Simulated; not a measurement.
Computed results, one entry a study.

## Ta-Au-Au-Ta stack of (111) layers: electron–phonon coupling and resistivity

The cell holds 4 atoms: 2 Ta and 2 Au. Its edges and angles: a = 2.817 Å, b = 2.817 Å, c = 37.934 Å, α = 90.0°, β = 90.0°, γ = 120.0°. Vacuum lies along c.

```xyz
4
Lattice="2.8171 0.0000 0.0000 -1.4085 2.4397 0.0000 0.0000 0.0000 37.9335" Properties=species:S:1:pos:R:3
Ta    0.0000    0.0000    5.4987
Au    0.0000    1.6264    7.8055
Au    1.4085    0.8132   10.2613
Ta    0.0000    0.0000   12.5681
```

| Item | Value |
| --- | --- |
| method | DFT LDA, scalar-relativistic, plane waves, PAW; PAW set soft_1 |
| program | unnamed code |
| settings of one run | cutoff 420 eV, 12×12×1 k-mesh, Methfessel-Paxton occupations, smearing width 0.2 eV, 18×18×1 scattering mesh, 3×3×1 q-mesh, PAW set soft 1 |
| cost | 9 runs, 40 min in all on 4 threads of Arm Neoverse V1, shared host (the runs of this entry) |
| notes | Values taken over the cell’s volume include its vacuum. The program’s warnings: symmetry narrowed by fft grid. The resistivity is not converged: the component that moves most changes by 17 % between the two finest meshes at 300 K. No spin–orbit coupling, which matters for Au and Ta. The structure is a hand-built model. The imaginary mode of the coarsest meshes is gone at the same wavevector on the finer ones. In the run quoted no mode is imaginary at the wavevectors of the 3×3×1 mesh; another run of the session found or stopped at an imaginary mode. Only scattering by harmonic phonons counts; impurities, grain boundaries and thermal expansion are left out. The structure was built by hand as an ordered model, and its stability against other phases was not tested. |
| run | LDA, q 3×3×1, k 12×12×1, scattering 18×18×1 |
| coupling constant λ | 0.564 |
| log mean phonon energy ħω_log | 8.77 meV |
| states at the Fermi level | 1.72 states/eV/spin/cell |
| sheet resistance at 300 K | 146 Ω per square |
| change between its two finest scattering meshes | λ 0 %, resistivity at 300 K 17 % |
| time of that run | 13 min |

On the last rung that gave a resistivity at the base settings (q 3×3×1, k 12×12×1, scattering 18×18×1), Ta-Au-Au-Ta stack of (111) layers has λ = 0.56 and a phonon-limited sheet resistance of 146 Ω per square at 300 K.

[Logs are printed without paths, hosts, clocks, repeated set-up lines and the standing remarks that a program may print on its own settings, such as how far it seeks lower states.]

[Hosts, paths, dates, database ids (printed as entryN), source tags and the programs' standing remarks are cut or masked in the printed files.]
